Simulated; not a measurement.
Entries from a set of simulations; values are calculated unless marked as measured.

### Simulated STM of Ga2SSe, 2 layers, AB

The cell holds 8 atoms: 2 Se, 4 Ga and 2 S. Cell: a = 3.681 Å, b = 3.681 Å, c = 29.523 Å, α = 90.0°, β = 90.0°, γ = 120.0°. Vacuum lies along c.

* method: plane-wave DFT, PBE-D3(BJ), built-in PAW; Tersoff-Hamann images (and 1 further level or step)
* program: unnamed code
* settings of one run: cutoff 420 eV, 18×18×1 k-mesh, smearing width 0.05 eV, surface Ga2SSe, 2 layers, AB, biases (-1, -1.5, -2.5, 1, 1.5, 2.5) V, heights (3, 4.5) Å
* cost: 4 runs, 4.3 min in all on 2 threads of Intel Xeon 6975P-C (Granite Rapids), shared host (the runs of this entry)
* notes: The program’s warnings: xc potential rough in thin density. Spin-orbit coupling is left out.
* filled states, sample bias -1 V, setpoint the mean density at 3 Å: corrugation 0.28 Å, highest over S
* filled states, sample bias -1 V, setpoint the mean density at 4.5 Å: corrugation 0.067 Å, highest over S
* filled states, sample bias -1.5 V, setpoint the mean density at 3 Å: corrugation 0.41 Å, highest over S
* filled states, sample bias -1.5 V, setpoint the mean density at 4.5 Å: corrugation 0.11 Å, highest over S
* filled states, sample bias -2.5 V, setpoint the mean density at 3 Å: corrugation 0.50 Å, highest over S
* filled states, sample bias -2.5 V, setpoint the mean density at 4.5 Å: corrugation 0.15 Å, highest over S
* empty states, sample bias +1 V, setpoint the mean density at 3 Å: corrugation 0.43 Å, highest over S
* empty states, sample bias +1 V, setpoint the mean density at 4.5 Å: corrugation 0.21 Å, highest over S
* empty states, sample bias +1.5 V, setpoint the mean density at 3 Å: corrugation 0.30 Å, highest over S
* empty states, sample bias +1.5 V, setpoint the mean density at 4.5 Å: corrugation 0.13 Å, highest over S
* empty states, sample bias +2.5 V, setpoint the mean density at 3 Å: corrugation 0.067 Å, highest over S
* empty states, sample bias +2.5 V, setpoint the mean density at 4.5 Å: corrugation 0.0082 Å, too flat to name a site

The bright spots lie over S in the filled states and over S in the empty states, with corrugations from 0.0082 to 0.50 Å. Between 3 and 5 Å the density falls as exp(−2κz) with κ from 1.02 to 1.33 Å⁻¹, so the current drops by a factor of 7.8 to 14 per ångström.

[Hosts, paths, dates, database ids (printed as entryN), source tags and the programs' standing remarks are cut or masked in the printed files.]
